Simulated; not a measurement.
Computed results, one entry a study.

```
A hypothetical structure for ZrPbCl6
1.0
     0.00000    5.38191    5.38191
     5.38191    0.00000    5.38191
     5.38191    5.38191    0.00000
Pb Zr Cl
1 1 6
Direct
  0.50000 0.50000 0.50000
  0.00000 0.00000 0.00000
  0.76974 0.76974 0.23026
  0.23026 0.23026 0.76974
  0.76974 0.23026 0.76974
  0.23026 0.76974 0.23026
  0.23026 0.76974 0.76974
  0.76974 0.23026 0.23026
# method: DFT, PBE, plane-wave PAW, files of the set soft_1, scalar-relativistic, no spin, cell and ions relaxed at zero pressure; PAW set soft_1 (and 1 further level or step)
# program: unnamed code
# settings of one run: cutoff 420 eV, 5×5×5 k-mesh, Fermi-Dirac occupations, smearing width 0.05 eV, PAW set soft 1
# cost: 2 runs, 24 s in all on 4 threads of Arm Neoverse V1, shared host (the runs of this entry)
# notes: Spin-orbit coupling is left out, which can matter for elements this heavy.
# space group, relaxed: Fm-3m
# conventional cell: a = 10.764, b = 10.764, c = 10.764 Å; α = 90.0°, β = 90.0°, γ = 90.0°
# volume per atom: 38.97 Å³ (guess 37.30)
```

[Logs are printed without paths, hosts, clocks, repeated set-up lines and the standing remarks that a program may print on its own settings, such as how far it seeks lower states.]

[Hosts, paths, dates, database ids (printed as entryN), source tags and the programs' standing remarks are cut or masked in the printed files.]
